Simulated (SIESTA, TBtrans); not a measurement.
# Green-function transport: 21 atomic layers of AlAs(001), As-terminated, between Pt(100) leads (relaxed at zero bias, lead layers held), part 3 of 3

Which level of theory is enough for the transmission of 21 atomic layers of AlAs(001), As-terminated, between Pt(100) leads (relaxed at zero bias, lead layers held)? The current runs along the third cell vector; the first and last atoms are layers of the leads.

SIESTA 5.4.2 and TBtrans 5.4.2; PBE, numerical atomic orbitals (DZP), PseudoDojo norm-conserving files converted to PSML; other levels are named step by step (the session's first sound run).

So far, conductance (G₀): step 5 (transmission at zero bias, case PBE, DZP, periodic) 2.2e-5. Also open channels of the lead: step 5 4.06.

**6. The junction at zero bias, case basis SZP**

This step: PBE, numerical atomic orbitals (SZP), PseudoDojo norm-conserving files converted to PSML; periodic run of the junction (SIESTA 5.4.2).

Changed here: basis SZP. A smaller basis is cheaper as a rule and a larger one more complete; the conductance shows what that is worth. The electrode was run again at this level first.

Input file DEV.fdf:

```
SystemLabel DEV
NumberOfAtoms 47
NumberOfSpecies 3
%block ChemicalSpeciesLabel
  1 78 Pt
  2 33 As
  3 13 Al
%endblock ChemicalSpeciesLabel
LatticeConstant 1.0 Ang
%block LatticeVectors
  3.970000 0.000000 0.000000
  0.000000 3.970000 0.000000
  0.000000 0.000000 56.440683
%endblock LatticeVectors
AtomicCoordinatesFormat Ang
%block AtomicCoordinatesAndAtomicSpecies
  0.000000 0.000000 0.992500 1
  1.985000 1.985000 0.992500 1
  1.985000 0.000000 2.977500 1
  0.000000 1.985000 2.977500 1
  0.000000 0.000000 4.962500 1
  1.985000 1.985000 4.962500 1
  1.985000 0.000000 6.947500 1
  0.000000 1.985000 6.947500 1
  0.000000 -0.000000 8.965895 1
  1.985000 1.985000 8.899210 1
  1.985000 -0.000000 10.870814 1
  0.000000 1.985000 11.023634 1
  0.000000 -0.000000 12.617493 2
  1.985000 0.000000 14.104544 3
  1.985000 1.985000 15.550831 2
  0.000000 1.985000 17.019651 3
  -0.000000 -0.000000 18.479079 2
  1.985000 0.000000 19.937664 3
  1.985000 1.985000 21.396577 2
  0.000000 1.985000 22.853978 3
  0.000000 0.000000 24.313278 2
  1.985000 0.000000 25.770385 3
  1.985000 1.985000 27.228694 2
  0.000000 1.985000 28.686172 3
  0.000000 0.000000 30.143598 2
  1.985000 -0.000000 31.602033 3
  1.985000 1.985000 33.059287 2
  0.000000 1.985000 34.517726 3
  -0.000000 0.000000 35.975649 2
  1.985000 0.000000 37.435288 3
  1.985000 1.985000 38.903109 2
  0.000000 1.985000 40.350588 3
  -0.000000 0.000000 41.839267 2
  1.985000 -0.000000 43.432844 1
  -0.000000 1.985000 43.586248 1
  0.000000 -0.000000 45.493225 1
  1.985000 1.985000 45.561791 1
  1.985000 0.000000 47.530194 1
  -0.000000 1.985000 47.505961 1
  0.000000 0.000000 49.493183 1
  1.985000 1.985000 49.493183 1
  1.985000 0.000000 51.478183 1
  0.000000 1.985000 51.478183 1
  0.000000 0.000000 53.463183 1
  1.985000 1.985000 53.463183 1
  1.985000 0.000000 55.448183 1
  0.000000 1.985000 55.448183 1
%endblock AtomicCoordinatesAndAtomicSpecies
XC.Functional GGA
XC.Authors PBE
PAO.BasisSize SZP
PAO.EnergyShift 0.01 Ry
PAO.SplitNorm 0.15
Mesh.Cutoff 300 Ry
ElectronicTemperature 300 K
Spin non-polarized
MaxSCFIterations 200
SCF.MustConverge true
SCF.DM.Tolerance 0.0001
SCF.H.Tolerance 0.001 eV
SCF.Mixer.Method Pulay
SCF.Mixer.Weight 0.05
SCF.Mixer.History 10
WriteMullikenPop 1
%block kgrid.MonkhorstPack
  6 0 0 0.0
  0 6 0 0.0
  0 0 2 0.0
%endblock kgrid.MonkhorstPack
%block TS.Elecs
  Left
  Right
%endblock TS.Elecs
%block TS.Elec.Left
  HS ELEC.TSHS
  DM-init bulk
  chemical-potential Left
  semi-inf-direction -A3
  electrode-position 1
  bulk true
  Eta 0.0001 eV
  Out-of-core true
  tbt.Out-of-core false
%endblock TS.Elec.Left
%block TS.Elec.Right
  HS ELEC.TSHS
  DM-init bulk
  chemical-potential Right
  semi-inf-direction +A3
  electrode-position end -1
  bulk true
  Eta 0.0001 eV
  Out-of-core true
  tbt.Out-of-core false
%endblock TS.Elec.Right
%block TS.ChemPots
  Left
  Right
%endblock TS.ChemPots
%block TS.ChemPot.Left
  mu V/2
  contour.eq
    begin
      C-Left
      T-Left
    end
%endblock TS.ChemPot.Left
%block TS.Contour.C-Left
  part circle
  from -120.0 eV + V/2 to -10 kT + V/2
  points 40
  method g-legendre
%endblock TS.Contour.C-Left
%block TS.Contour.T-Left
  part tail
  from prev to inf
  points 10
  method g-fermi
%endblock TS.Contour.T-Left
%block TS.ChemPot.Right
  mu -V/2
  contour.eq
    begin
      C-Right
      T-Right
    end
%endblock TS.ChemPot.Right
%block TS.Contour.C-Right
  part circle
  from -120.0 eV - V/2 to -10 kT - V/2
  points 40
  method g-legendre
%endblock TS.Contour.C-Right
%block TS.Contour.T-Right
  part tail
  from prev to inf
  points 10
  method g-fermi
%endblock TS.Contour.T-Right
TS.Elecs.Neglect.Principal true
TS.Contours.Eq.Pole 2.5 eV
%block TS.Contours.nEq
  neq
%endblock TS.Contours.nEq
%block TS.Contour.nEq.neq
  part line
  from -|V|/2 - 5 kT to |V|/2 + 5 kT
  delta 0.02 eV
  method mid-rule
%endblock TS.Contour.nEq.neq
Diag.ParallelOverK true
SaveElectrostaticPotential true
DM.UseSaveDM true
SolutionMethod diagon
TS.HS.Save true
```

Started as:

```bash
> OMP_NUM_THREADS=1 mpirun -n 4 siesta DEV.fdf > szp.scf0.out
```

The program printed:

```text
[...]
initatomlists: Number of atoms, orbitals, and projectors:     47   582  1210
siesta: k-grid: Number of k-points = 46
Attempting to read DM from file... Failed...
InitMesh: MESH = 48 x 48 x 600 = 1382400
[...]
iscf     Eharris(eV)        E_KS(eV)     FreeEng(eV)     dDmax    Ef(eV) dHmax(eV)
[...]
scf:   48  -124726.428666  -124726.428666  -124726.581749  0.000044 -3.022226  0.002562
   scf:   49  -124726.428666  -124726.428666  -124726.581750  0.000055 -3.022228  0.002031
   scf:   50  -124726.428667  -124726.428667  -124726.581750  0.000020 -3.022209  0.001140
   scf:   51  -124726.428668  -124726.428667  -124726.581750  0.000010 -3.022193  0.000797
[...]
SCF Convergence by DM+H criterion
max |DM_out - DM_in|         :     0.0000098681
max |H_out - H_in|      (eV) :     0.0007970122
SCF cycle converged after 51 iterations
siesta:         Total = -124726.428667
siesta:         Fermi =      -3.022193
Job completed
```

Elapsed: 9.6 min, on 4 MPI ranks of Arm Neoverse V2, shared host; peak memory 1.6 GiB.

Numbers from this step:

```yaml
free_energy: -124726.5817 eV
fermi_energy: -3.022 eV
orbitals: 582
lead_step: 0.002795 eV
```

Counted from each run's Fermi level, the end layer's on-site energies lie 0.0028 eV from those of the bulk electrode, a small step on average. The largest force on an atom between the electrode layers is 0.36 eV/Å.

**7. T(E) at 0 V, case basis SZP**

This step: PBE, numerical atomic orbitals (SZP), PseudoDojo norm-conserving files converted to PSML; Hamiltonian of the periodic cell between leads' self-energies (TBtrans 5.4.2).

Input file TBT.fdf:

```
TS.Voltage 0 eV
TBT.HS DEV.TSHS
%block TBT.k
  8 0 0 0.0
  0 8 0 0.0
  0 0 1 0.0
%endblock TBT.k
%block TBT.Contour.line
  from -1.02 eV to 1.02 eV
  delta 0.04 eV
  method mid-rule
%endblock TBT.Contour.line
TBT.T.Bulk true
TBT.DOS.Gf true
TBT.T.Eig 3
TBT.Elecs.Eta 0.0001 eV
%include DEV.fdf
```

Started as:

```bash
> OMP_NUM_THREADS=1 mpirun -n 4 tbtrans TBT.fdf > szp.tbt0.out
```

The program printed:

```text
[set-up: chosen lines alone; mixer, timer, moment and ruler lines and repeats of a warning are left out throughout]
                           *  WELCOME TO TBtrans  *
reinit: Reading from file TBT.fdf
reinit: System Label: DEV
tbt: Number of transport k-points = 34
tbt: Electronic temperature (reference)             =  300.0000 K
tbt: No applied bias
tbt:           >> Electrodes <<
tbt: >> Left
tbt:   Chemical shift                               =    0.000000 eV
tbt:   Electronic temperature                       =  300.000000 K
[...]
tbt:   Electronic temperature                       =  300.000000 K
tbt:   Electrode self-energy imaginary Eta          =  0.1000E-03 eV
ts:              >> TBtrans contour <<
 Left principal cell is perfect!
 Right principal cell is perfect!
Region (31): [A]-device
  [ 9 -- 39 ]
  [ 1 -- 8 ]
  [ 9 -- 14 ]
  [ 40 -- 47 ]
  [ 33 -- 39 ]
Region (6): [TRI] device region
tbt: [memory] sum of electrode and sparse: 11.252 MB
tbt: Estimated file size of DEV.TBT.nc: 3.897 MB
[...]
Currents (ensure entire Fermi function window):
Left -> Right, V [V] / I [A]:  0.00000     V /  0.00000     A
Left -> Right, V [V] / P [W]:  0.00000     V /  0.00000     W
```

Run time: 52 s. Hardware: 4 MPI ranks; peak memory 0.22 GiB.

This step gave:

* transmission at the Fermi level: 2.07e-5
* conductance: 2.12e-5 G₀
* conductance per area: 1.04e10 S/m²

One spin. Transmission against energy, zero at the Fermi level:

| energy (eV) | transmission |
| --- | --- |
| -1.000 | 2.5e-4 |
| -0.920 | 1.6e-4 |
| -0.880 | 1.3e-4 |
| -0.800 | 9.3e-5 |
| -0.720 | 7.0e-5 |
| -0.640 | 5.1e-5 |
| -0.600 | 4.6e-5 |
| -0.520 | 3.6e-5 |
| -0.440 | 3.0e-5 |
| -0.360 | 2.7e-5 |
| -0.320 | 2.5e-5 |
| -0.240 | 2.2e-5 |
| -0.160 | 2.1e-5 |
| -0.120 | 2.1e-5 |
| -0.040 | 2.2e-5 |
| 0.000 | 2.1e-5 |
| 0.040 | 2.1e-5 |
| 0.120 | 2.2e-5 |
| 0.160 | 2.5e-5 |
| 0.240 | 5.4e-5 |
| 0.320 | 4.9e-5 |
| 0.360 | 5.6e-5 |
| 0.440 | 1.2e-4 |
| 0.520 | 5.8e-4 |
| 0.600 | 0.0157 |
| 0.640 | 0.0191 |
| 0.720 | 0.00397 |
| 0.800 | 0.00586 |
| 0.880 | 0.0197 |
| 0.920 | 0.0508 |
| 1.000 | 0.0768 |

The conductance is 2.1e-5 G0, 5.6 % under that of the case PBE, DZP, periodic. The largest eigenchannels at the Fermi level pass 2.0e-5 and 8.6e-7 (means over the transverse mesh). A single transverse k-point gives 57 % of T at the Fermi level, so the value hangs on the mesh. Per area that is a resistance of 95.9 Ω µm².

**8. The ladder of levels**

This step: transmission of one junction over levels of basis, functional and code, with cost (SIESTA post-processed).

The levels are set side by side. They share one geometry, unless a row names other leads, so they differ by the settings that each row names.

Times from shared hosts. Ladder, by row:

| level | program | T at E_F, sum over listed spins | conductance (G0) | r.m.s. of T(E) from the first row | core-minutes, all zero-bias steps |
| --- | --- | --- | --- | --- | --- |
| PBE, DZP, periodic | TBtrans | 2.12e-5 | 2.25e-5 | 0 | 103.7 |
| basis SZP | TBtrans | 2.07e-5 | 2.12e-5 | 0.01096 | 42.53 |

1e-10 stands for smaller values and for energies where a level's lead has no channel. Table of transmission by energy, zero at the Fermi level:

| energy (eV) | PBE, DZP, periodic | basis SZP |
| --- | --- | --- |
| -1.000 | 2.5e-4 | 2.5e-4 |
| -0.960 | 1.9e-4 | 2.0e-4 |
| -0.880 | 1.3e-4 | 1.3e-4 |
| -0.840 | 1.1e-4 | 1.1e-4 |
| -0.800 | 8.9e-5 | 9.3e-5 |
| -0.720 | 6.5e-5 | 7.0e-5 |
| -0.680 | 5.6e-5 | 5.9e-5 |
| -0.640 | 4.9e-5 | 5.1e-5 |
| -0.560 | 3.8e-5 | 4.1e-5 |
| -0.520 | 3.4e-5 | 3.6e-5 |
| -0.440 | 2.9e-5 | 3.0e-5 |
| -0.400 | 2.7e-5 | 2.9e-5 |
| -0.360 | 2.6e-5 | 2.7e-5 |
| -0.280 | 2.4e-5 | 2.5e-5 |
| -0.240 | 2.1e-5 | 2.2e-5 |
| -0.200 | 2.2e-5 | 2.2e-5 |
| -0.120 | 2.0e-5 | 2.1e-5 |
| -0.080 | 2.0e-5 | 2.1e-5 |
| -0.040 | 2.1e-5 | 2.2e-5 |
| 0.000 | 2.1e-5 | 2.1e-5 |
| 0.040 | 2.5e-5 | 2.1e-5 |
| 0.080 | 2.5e-5 | 2.1e-5 |
| 0.120 | 2.8e-5 | 2.2e-5 |
| 0.200 | 6.6e-5 | 3.6e-5 |
| 0.240 | 1.0e-4 | 5.4e-5 |
| 0.280 | 1.0e-4 | 5.2e-5 |
| 0.360 | 2.2e-4 | 5.6e-5 |
| 0.400 | 5.5e-4 | 8.2e-5 |
| 0.440 | 0.00223 | 1.2e-4 |
| 0.480 | 0.0159 | 2.2e-4 |
| 0.520 | 0.0155 | 5.8e-4 |
| 0.560 | 0.00836 | 0.00308 |
| 0.640 | 0.00394 | 0.0191 |
| 0.680 | 0.00483 | 0.00603 |
| 0.720 | 0.00750 | 0.00397 |
| 0.800 | 0.0209 | 0.00586 |
| 0.840 | 0.0604 | 0.0107 |
| 0.880 | 0.0262 | 0.0197 |
| 0.920 | 0.0748 | 0.0508 |
| 0.960 | 0.0547 | 0.0237 |
| 1.000 | 0.0472 | 0.0768 |

**9. What came out**

```
conductance, PBE, DZP, periodic                                                      : 2.2e-5 G₀
conductance, basis SZP                                                               : 2.1e-5 G₀
largest force component left on a free atom in the relaxation shown, at its settings : 0.086 eV/Å
```

In words: The conductance is 2.2e-5 G0 by PBE, DZP, periodic and spans 2.1e-5 (basis SZP) to 2.2e-5 G0 (PBE, DZP, periodic) over the 2 levels of the ladder counted here; side tests aren't counted. So the choice hardly matters here. In the case PBE, DZP, periodic the junction passes 5.3e-4 % of what the lead's channels allow, which is tunnelling. Among rungs that give a conductance the cost spans 43 to 104 core-minutes on shared hosts, where costs within about 30 % count as alike and the number of cycles enters too; among the ladder's rungs the cheapest within 10 % of the conductance by PBE, DZP, periodic is basis SZP, a match at the Fermi level that need not hold over the whole curve. In the case PBE, DZP, periodic T(E) doesn't run one way near the Fermi level; it lies from 2.0e-5 to 2.5e-5 within 0.08 eV. The transverse mesh and the energy step were not refined, so the conductance is not shown to be converged. The barrier is strained to the lead's lattice, with one termination and registry; semilocal functionals give it too small a gap. Spin-orbit coupling is left out. Of the session's 8 records, 1 is not shown: repeated electrode runs and relaxations, cycles of the same form as earlier ones, some side tests of settings, or summaries that rest on unsound runs.

[Logs are printed without paths, hosts, clocks, repeated set-up lines and the standing remarks that a program may print on its own settings, such as how far it seeks lower states.]

[Hosts, paths, dates, database ids (printed as entryN), source tags and the programs' standing remarks are cut or masked in the printed files.]

[The hand estimate by Mott's formula is printed only where it lies within 25 % of the full integral.]
